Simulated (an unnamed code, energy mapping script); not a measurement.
# Spin model of LiCoSe2 in the alpha-NaFeO2 structure from collinear orders

Wanted: the magnetic order of LiCoSe2 in the alpha-NaFeO2 structure, its couplings and an estimate of its ordering temperature, by PBE+U (1.75 eV).

Calculated with the unnamed code; PBE with U = 1.75 eV on Co d, ortho-atomic projectors; plane waves, U on orthogonalised atomic orbitals unless named otherwise, collinear spin, no spin–orbit coupling.

### 1. The starting structure

The structure is trigonal, space group R-3m (No. 166). Conventional cell: a = 3.690 Å, b = 3.690 Å, c = 17.834 Å, α = 90.00°, β = 90.00°, γ = 120.00°. Li has 6 Se at 2.64 Å nearest. Co has 6 Se at 2.55 Å nearest. Se has 3 Co at 2.55 Å and 3 Li at 2.64 Å nearest. alpha-NaFeO2 prototype, lattice guessed from radii. Farther neighbours and most contacts between anions are not listed.

Coordinates:

```cif
data_structure
_symmetry_space_group_name_H-M 'R-3m:H'
_symmetry_Int_Tables_number 166
_cell_length_a 3.6898
_cell_length_b 3.6898
_cell_length_c 17.8343
_cell_angle_alpha 90.000
_cell_angle_beta 90.000
_cell_angle_gamma 120.000
_cell_volume 210.28
loop_
_atom_site_label
_atom_site_type_symbol
_atom_site_symmetry_multiplicity
_atom_site_Wyckoff_symbol
_atom_site_fract_x
_atom_site_fract_y
_atom_site_fract_z
_atom_site_occupancy
Li1 Li 3 a 0.00000 0.00000 0.00000 1
Co1 Co 3 b 0.66667 0.33333 0.83333 1
Se1 Se 6 c 0.33333 0.66667 0.91213 1
```

This cell was built for the study (alpha-NaFeO2 prototype, lattice guessed from radii), not taken from an experiment; the compound need not form in this structure.

The cell was relaxed beforehand in the unnamed code under PBEsol with U = 3.5 eV on Co d, ortho-atomic projectors, D3(BJ) dispersion, from parallel moments.

The U corrects the self-interaction that lets semilocal functionals spread d and f electrons too far. Its value here is typed, not computed.

### 2. One set of occupation matrices for all orders

A corrected shell can settle in several orbital fillings. One parallel run, with an occupation width a fifth wider than the orders use, therefore is to supply the occupation matrices. All orders start from them.

File input.yaml:

```yaml
crystal:
  lattice:
    - [1.844920076, 1.065165103, 5.94475549]
    - [-1.844920076, 1.065165103, 5.94475549]
    - [0.0, -2.130330205, 5.94475549]
  atoms:
    - { symbol: Li, position: [0.0, 0.0, 0.0] }
    - { symbol: Co, position: [0.5, 0.5, 0.5], spin: 3.0 }
    - { symbol: Se, position: [0.24545844, 0.24545844, 0.24545844] }
    - { symbol: Se, position: [0.75454156, 0.75454156, 0.75454156] }
magnetization:
  spin_polarized: true
kpoints:
  mp_grid: { grid: [10, 10, 10] }
hamiltonian:
  xc: pbe
  hubbard:
    sites: [{ species: Co, l: d, u_eff: 1.75 }]
    projectors: ortho-atomic
scf:
  occupations: { method: fermi_dirac, width: 0.06 }
output:
  eigenvalues: true
```

Launch:

```sh
$ dft run input.yaml --threads 4 --pin off --max-ram 8192MiB --backend cpu --events-out ev --progress --plain --runs-dir out
```

Numbers of over 12 decimals in the logs are rounded to 6 here.

Log:

```text
basis.fft_grid_basis auto: the FFT boxes are laid along the combinations [[1, 0, -1], [0, 1, -1], [0, 0, 1]] of the cell's own vectors, 3.690, 3.690 and 6.315 Å long. The dense box has 25×25×45 points. Along the cell's own vectors, as sized, it would have 45×45×45, 3.24 times as many. Of the 12 symmetry operations that the crystal satisfies within crystal.symmetry.tolerance (time reversal apart; of a slab, those that [...]
Engine: dft, aarch64-unknown-linux-gnu
Pseudopotentials: kind: paw
Pseudopotential: Li, paw, valence charge 3, recommended cutoff 420 eV (normal), Li.paw
Pseudopotential: Co, paw, valence charge 17, recommended cutoff 420 eV (normal), Co.paw
Pseudopotential: Se, paw, valence charge 16, recommended cutoff 420 eV (normal), Se.paw
Functional definition: PBE
  parameter kappa = 0.804
  parameter beta = 0.066725
  exchange = pbe_x(kappa = kappa, mu = beta*pi^2/3)
  correlation = pbe_c(beta = beta)
Crystal: 4 atoms, lattice volume = 70.094 Å³
Basis set: ecut = 420 eV, 1375 PW (Γ), FFT grids on a1−a3, a2−a3, a3
Bands: 33, of which v1, the nominal top of the filled ones, is band 26 counted from 1 (25 counted from 0)
Symmetry: 12 space group operations
Space group: R-3m (ITA 166), of the structure as read, at distance tolerance 4.1e-5 Å
Magnetic group: BNS 166.97 (UNI 1327), of the structure as read, at distance tolerance 4.1e-5 Å
k-points: 116 of 1000
Non-local potential: Li, projectors of the file, l = 0: 3, l = 1: 2, l = 2: 1
Non-local potential: Co, projectors of the file, l = 0: 3, l = 1: 2, l = 2: 3, l = 3: 1
Non-local potential: Se, projectors of the file, l = 0: 2, l = 1: 2, l = 2: 3, l = 3: 1
PAW form: soft (Blöchl's): semilocal exchange-correlation on the pseudo side does not see the compensation charge
PAW one-centre angular grid: Li, 110 points (default); XC on 64 Gauss nodes
PAW one-centre angular grid: Co, 590 points (default); XC on 64 Gauss nodes
PAW one-centre angular grid: Se, 590 points (default); XC on 64 Gauss nodes
Initial density: superposition of atomic densities (chi_scale 0.1, normalization cell, long waves kept (reshape's long-wave potential 0.02 eV rms))
Starting moments: Σ|m| = 3 μB on 1 of 4 sites
Initial wavefunctions: pseudopotential atomic-orbital guess
Functional: x = pbe(κ = 0.804, μ = 0.219515), c = pbe(β = 0.066725)
SCF iter   1: F=—  HF=-16275.994162 eV  |F-HF|=—  |Δ(HF+E_count)|=         —  Δρ=3.04e-1 (↑4.89e-2 ↓3.04e-1)  dr2=7.36e1  dr2_m=1.16e1  M=0.509 μB ∫|m|=0.558 μB  β_m=0.30  ethr=3.10e-3  ⟨swp⟩=5.6  Hψ=28144  notcnv=0
preconditioner: auto → Kerker (q_TF=auto, 2.596 Å⁻¹)  [metal: Δε(μ)=0.006 eV  Ē_g=10.453 eV  σ=0.060 eV  W_gap=0.03  n_scr=22 (ndim 8)  ℏωp=20.8 eV  f_vac=0.000  D(μ)=2.54/eV (n_scr^D=22)]
[...]
spin=Collinear: Resta preconditioning applied to the charge; magnetization (m = ρ↑ − ρ↓) channel mixes plain (no charge-response kernel on spin).
[...]
spin=Collinear: Kerker preconditioning applied to the charge; magnetization (m = ρ↑ − ρ↓) channel mixes plain (no charge-response kernel on spin).
[...]
an SCF along what the orbitals of the run's state read of its open shells (or to have them read: on a GPU, or by another smearing), with 6 of the crystal's symmetry operations given up (172 k-points in place of 116), reached no lower state that the run goes on to. This is no proof of a minimum
WARN: the starting moments were not kept: the SCF closed with an absolute magnetisation of 5.6e-5 μB, where they sum to 3 μB in size (1 site). That is at most 0.1 of that sum. Measured as dr2_m measures the in/out step, that magnetisation stands 2.0e-9 eV from none, at or under the dr2_threshold of 1.0e-7 eV: it is no larger than a step whose dr2_m would equal this threshold. The system may hold no moment; this SCF s [...]
SCF converged after 34 iterations
an eigenvalue changed by more than its tolerance at an iteration that met the thresholds in force, so the SCF went on 1 time: the last check found none over its tolerance
Magnetization: 0.0000 μB (26.0000 up, 26.0000 down)
Absolute magnetization: 0.0001 μB (∫|ρ↑−ρ↓|, with the PAW one-centre terms)
Spin contamination: 0.0000 ħ² per cell (⟨S²⟩ above its minimum at these occupations)
Per-site moments (μB) at R_I (Å): [(-7.710980943708766e-7, 1.090934), (2.8406751482146908e-5, 1.052714), (-8.322717101158537e-6, 1.052714), (-8.322717100801255e-6, 1.052714)]
Free energy (F): -16269.899186 eV
Harris-Foulkes:  -16269.899186 eV  (|F-HF|=0.00e0)
Internal energy: -16269.895376 eV  (E = F + TS)
E sigma→0 (E₀):  -16269.897281 eV
Entropy (-TS):   -0.003810 eV (-0.952 meV/atom)
Fermi energy:    9.181685 eV
--- Per-component energies (eV) ---
  E_band       = -1195.594141
  E_kinetic    = 707.544505
  E_local      = -9052.412859  (includes V_loc(G=0)·N_el)
  E_nonlocal   = -764.337958
  E_hartree    = 4199.122308
  E_xc         = -375.932975
  E_vxc        = -412.470614  (∫ρ·V_xc dr)
  E_hubbard    = 0.978861  (on-site DFT+U / exact-exchange correction)
  E_vhub       = -4.893392  (the Hubbard potential's part of the band-sum identity)
  E_paw        = -5361.342788  (= ΣΔE_a)
  E_vpaw       = -67.267082  (= ΣTr[D̂ρ^β])
  E_aug_tail   = -0.001201  (compensation charges beyond the density's cutoff)
  E_ewald      = -5623.513269
  E_smearing   = -0.003810  (= −TS)
  E_closure    = -0.000000  (closes the sum)
  Σ components = -16269.899186   (vs F -16269.899186, Δ=0.00e0)
--- Band table (eV; the first three rows and the last of 232) ---
  k-point 0 ↑: bands = [... 22 lower, 7.7125, 8.9977, 8.9977, 9.1370, 10.5203, 10.5203, 13.4701, 13.5214, ... 3 higher]
  k-point 1 ↑: bands = [... 22 lower, 7.6588, 8.5820, 8.9568, 9.0598, 10.0718, 10.3859, 14.0215, 14.1012, ... 3 higher]
  k-point 2 ↑: bands = [... 22 lower, 7.5664, 8.0573, 8.5238, 8.7749, 9.9118, 10.1470, 14.1214, 15.1657, ... 3 higher]
  k-point 115 ↓: bands = [... 22 lower, 7.5359, 7.9794, 8.8063, 8.8063, 10.5960, 10.5960, 14.3312, 14.3826, ... 3 higher]
Occupation matrices written to <dir>
```

It took 4.6 min on 4 threads of Arm Neoverse V2, shared host; peak memory 3 GiB; 18 min of CPU time.

The column dr2 measures how far the density is from self-consistency, as an energy; F and HF (Harris–Foulkes) agree once it is small.

Read from the output:

```yaml
final_state: non-magnetic
electrons_in_the_corrected_shells: 7.830 e
largest_moment: 0 μB
```

### 3. Order 1: parallel, cell A of 8 atoms

Each cell gets its own parallel run on the same mesh, so that most of the mesh error cancels in the differences.

File input.yaml:

```yaml
crystal:
  lattice:
    - [3.689840152, 0.0, 0.0]
    - [-1.844920076, 1.065165103, 5.94475549]
    - [0.0, -6.390990616, 0.0]
  atoms:
    - { symbol: Li, position: [0.5, 0.0, 0.5] }
    - { symbol: Li, position: [0.0, 0.0, 0.0] }
    - { symbol: Co, position: [0.25, 0.5, 0.75], spin: 3.0 }
    - { symbol: Co, position: [0.75, 0.5, 0.25], spin: 3.0 }
    - { symbol: Se, position: [0.86818766, 0.73637532, 0.62272922] }
    - { symbol: Se, position: [0.36818766, 0.73637532, 0.12272922] }
    - { symbol: Se, position: [0.63181234, 0.26362468, 0.87727078] }
    - { symbol: Se, position: [0.13181234, 0.26362468, 0.37727078] }
magnetization:
  spin_polarized: true
kpoints:
  mp_grid: { grid: [9, 9, 5] }
hamiltonian:
  xc: pbe
  hubbard:
    sites:
      - { species: Co, l: d, u_eff: 1.75 }
      - { site: 2, l: d, u_eff: 1.75, starting_ns: [{ spin: up, occupation_matrix: co2_major }, { spin: down, occupation_matrix: co2_minor }] }
      - { site: 3, l: d, u_eff: 1.75, starting_ns: [{ spin: up, occupation_matrix: co2_major }, { spin: down, occupation_matrix: co2_minor }] }
    projectors: ortho-atomic
    occupation_matrices:
      co2_major:
        matrix:
          - [0.979, 0.0, 0.0, 0.0, 0.0]
          - [0.0, 0.646, 0.0, 0.0, 0.23]
          - [0.0, 0.0, 0.646, 0.23, 0.0]
          - [0.0, 0.0, 0.23, 0.822, 0.0]
          - [0.0, 0.23, 0.0, 0.0, 0.822]
      co2_minor:
        matrix:
          - [0.979, 0.0, 0.0, 0.0, 0.0]
          - [0.0, 0.646, 0.0, 0.0, 0.23]
          - [0.0, 0.0, 0.646, 0.23, 0.0]
          - [0.0, 0.0, 0.23, 0.822, 0.0]
          - [0.0, 0.23, 0.0, 0.0, 0.822]
scf:
  occupations: { method: fermi_dirac, width: 0.05 }
output:
  eigenvalues: true
```

Log:

```text
[...]
Crystal: 8 atoms, lattice volume = 140.188 Å³
Basis set: ecut = 420 eV, 2755 PW (Γ)
Bands: 66, of which v1, the nominal top of the filled ones, is band 52 counted from 1 (51 counted from 0)
Symmetry: 8 space group operations
[...]
k-points: 115 of 405
[...]
Starting moments: Σ|m| = 6 μB on 2 of 8 sites
[...]
SCF iter   1: F=—  HF=-32553.265156 eV  |F-HF|=—  |Δ(HF+E_count)|=         —  Δρ=3.08e-1 (↑4.77e-2 ↓3.08e-1)  dr2=1.49e2  dr2_m=2.42e1  M=0.861 μB ∫|m|=0.967 μB  β_m=0.30  ethr=3.10e-3  ⟨swp⟩=5.8  Hψ=51419  notcnv=0  defer=85
[...]
SCF iter  28: F=-32539.797197 eV  HF=-32539.797197 eV  |F-HF|=7.75e-10  |Δ(HF+E_count)|=   1.57e-9  Δρ=5.91e-7 (↑4.17e-7 ↓5.91e-7)  dr2=1.20e-9  dr2_m=7.70e-11  M=-0.000 μB ∫|m|=0.000 μB  ethr=1.51e-12  ⟨swp⟩=1.0  Hψ=42441  notcnv=0
[...]
SCF 1 converged in 28 iterations: F = -32539.797197 eV  dr2 = 1.20e-9
[...]
SCF converged after 28 iterations
Magnetization: -0.0000 μB (52.0000 up, 52.0000 down)
Absolute magnetization: 0.0003 μB (∫|ρ↑−ρ↓|, with the PAW one-centre terms)
[...]
Per-site moments (μB) at R_I (Å): [(8.701870856086368e-7, 1.090934), (8.701870855508487e-7, 1.090934), (-2.5423864787019623e-5, 1.052714), (-2.542386478676699e-5, 1.052714), (7.681749056490921e-6, 1.052714), (7.68174905646953e-6, 1.052714), (7.681749056006688e-6, 1.052714), (7.68174905592388e-6, 1.052714)]
Free energy (F): -32539.797197 eV
[...]
Internal energy: -32539.793430 eV  (E = F + TS)
E sigma→0 (E₀):  -32539.795314 eV
Entropy (-TS):   -0.003767 eV (-0.471 meV/atom)
Fermi energy:    9.181570 eV
[...]
--- Specified on-site occupations, and those of the state reported ---
  electrons in the specified blocks: 15.6600 specified, 15.6589 found
  site 2 (l=d) ↑: largest change of an orbital's occupation 0.0006; electrons 3.9150 specified, 3.9147 found; spectral distance 0.0003
[...]
site 2 (l=d) ↓: largest change of an orbital's occupation 0.0006; electrons 3.9150 specified, 3.9147 found; spectral distance 0.0003
[...]
--- Band table (eV; the first three rows and the last of 230) ---
  k-point 0 ↑: bands = [... 48 lower, 7.8555, 8.9983, 8.9983, 9.1377, 9.6801, 9.9000, 10.5196, 10.5197, ... 10 higher]
  k-point 1 ↑: bands = [... 48 lower, 8.0274, 8.5820, 8.9571, 9.0605, 9.7692, 9.9202, 10.0711, 10.3853, ... 10 higher]
  k-point 2 ↑: bands = [... 48 lower, 8.2123, 8.4282, 8.5236, 8.7748, 9.9091, 9.9111, 9.9907, 10.1462, ... 10 higher]
  k-point 114 ↓: bands = [... 48 lower, 7.7994, 7.8457, 7.8951, 7.9070, 9.9014, 10.0844, 10.2788, 10.3601, ... 10 higher]
Occupation matrices written to <dir>
```

It took 71 s on 4 threads; peak memory 1.8 GiB; 4.6 min of CPU time.

No atom keeps a moment above 0.05 μB.

The run ends non-magnetic, not as typed: a moment turned or collapsed in the SCF or in the program's search for a lower state.

### 4. Run 2 (parallel; cell B, 8 atoms)

The parallel order again, as the reference for this cell.

This run holds the same structure in another cell (α 99.7 → 109.7°, γ 107.0 → 90.0°).

input.yaml, the sections that differ from step 3:

```yaml
crystal:
  lattice:
    - [1.844920076, -3.195495308, 0.0]
    - [1.844920076, 1.065165103, 5.94475549]
    - [-5.534760228, -3.195495308, 0.0]
  atoms:
    - { symbol: Li, position: [0.5, 0.0, 0.5] }
    - { symbol: Li, position: [0.0, 0.0, 0.0] }
    - { symbol: Co, position: [0.5, 0.5, 0.0], spin: 3.0 }
    - { symbol: Co, position: [0.0, 0.5, 0.5], spin: 3.0 }
    - { symbol: Se, position: [0.5, 0.73637532, 0.74545844] }
    - { symbol: Se, position: [0.0, 0.73637532, 0.24545844] }
    - { symbol: Se, position: [0.5, 0.26362468, 0.25454156] }
    - { symbol: Se, position: [0.0, 0.26362468, 0.75454156] }
kpoints:
  mp_grid: { grid: [9, 6, 5] }
# magnetization, hamiltonian, scf, output: as in step 3
```

Log:

```text
[...]
Crystal: 8 atoms, lattice volume = 140.188 Å³
Basis set: ecut = 420 eV, 2755 PW (Γ)
Bands: 66, of which v1, the nominal top of the filled ones, is band 52 counted from 1 (51 counted from 0)
Symmetry: 8 space group operations
[...]
k-points: 80 of 270
[...]
Starting moments: Σ|m| = 6 μB on 2 of 8 sites
[...]
SCF iter   1: F=—  HF=-32553.266770 eV  |F-HF|=—  |Δ(HF+E_count)|=         —  Δρ=3.08e-1 (↑4.77e-2 ↓3.08e-1)  dr2=1.49e2  dr2_m=2.42e1  M=0.865 μB ∫|m|=0.971 μB  β_m=0.30  ethr=3.10e-3  ⟨swp⟩=5.8  Hψ=35925  notcnv=0  defer=59
[...]
SCF iter  32: F=-32539.797283 eV  HF=-32539.797283 eV  |F-HF|=1.60e-10  |Δ(HF+E_count)|=   1.95e-9  Δρ=4.35e-7 (↑2.40e-7 ↓4.35e-7)  dr2=2.95e-10  dr2_m=9.10e-11  M=0.000 μB ∫|m|=0.000 μB  ethr=2.90e-12  ⟨swp⟩=1.0  Hψ=29440  notcnv=0
[...]
SCF 1 converged in 32 iterations: F = -32539.797283 eV  dr2 = 2.95e-10
[...]
SCF converged after 32 iterations
Magnetization: 0.0000 μB (52.0000 up, 52.0000 down)
Absolute magnetization: 0.0002 μB (∫|ρ↑−ρ↓|, with the PAW one-centre terms)
[...]
Per-site moments (μB) at R_I (Å): [(-1.0298556198324571e-6, 1.090934), (-1.0298556198360166e-6, 1.090934), (3.327629006294836e-5, 1.052714), (3.327629006324057e-5, 1.052714), (-1.0296775848263902e-5, 1.052714), (-1.0296775848336402e-5, 1.052714), (-1.0296775848337782e-5, 1.052714), (-1.0296775848388382e-5, 1.052714)]
Free energy (F): -32539.797283 eV
[...]
Internal energy: -32539.793460 eV  (E = F + TS)
E sigma→0 (E₀):  -32539.795371 eV
Entropy (-TS):   -0.003822 eV (-0.478 meV/atom)
Fermi energy:    9.183823 eV
[...]
--- Specified on-site occupations, and those of the state reported ---
  electrons in the specified blocks: 15.6600 specified, 15.6590 found
[...]
--- Band table (eV; the first three rows and the last of 160) ---
  k-point 0 ↑: bands = [... 48 lower, 7.8303, 8.9982, 8.9982, 9.1376, 10.5197, 10.5197, 10.5728, 10.6712, ... 10 higher]
  k-point 1 ↑: bands = [... 48 lower, 7.8958, 8.5007, 8.9791, 9.0802, 10.1132, 10.3468, 10.5000, 10.5735, ... 10 higher]
  k-point 2 ↑: bands = [... 48 lower, 8.0173, 8.2668, 8.5209, 8.7307, 10.0529, 10.2113, 10.3281, 10.3320, ... 10 higher]
  k-point 79 ↓: bands = [... 48 lower, 7.7999, 7.8167, 7.8517, 7.8892, 10.2799, 10.4870, 10.5447, 10.5869, ... 10 higher]
Occupation matrices written to <dir>
```

Run time: 65 s. Hardware: 4 threads; peak memory 1.4 GiB.

No atom keeps a moment above 0.05 μB.

The run ends non-magnetic, not as typed: a moment turned or collapsed in the SCF or in the program's search for a lower state.

[end of part 1 of 2]

[Logs and program files are shortened in this print: banners, set-up blocks, solver, clock and traceback lines can be left out without a mark of their own.]

[Logs are printed without paths, hosts, clocks, repeated set-up lines and the standing remarks that a program may print on its own settings, such as how far it seeks lower states.]

[Hosts, paths, dates, database ids (printed as entryN), source tags and the programs' standing remarks are cut or masked in the printed files.]

[Where a cell is said to come from a database of computed structures, the database is the Materials Project.]
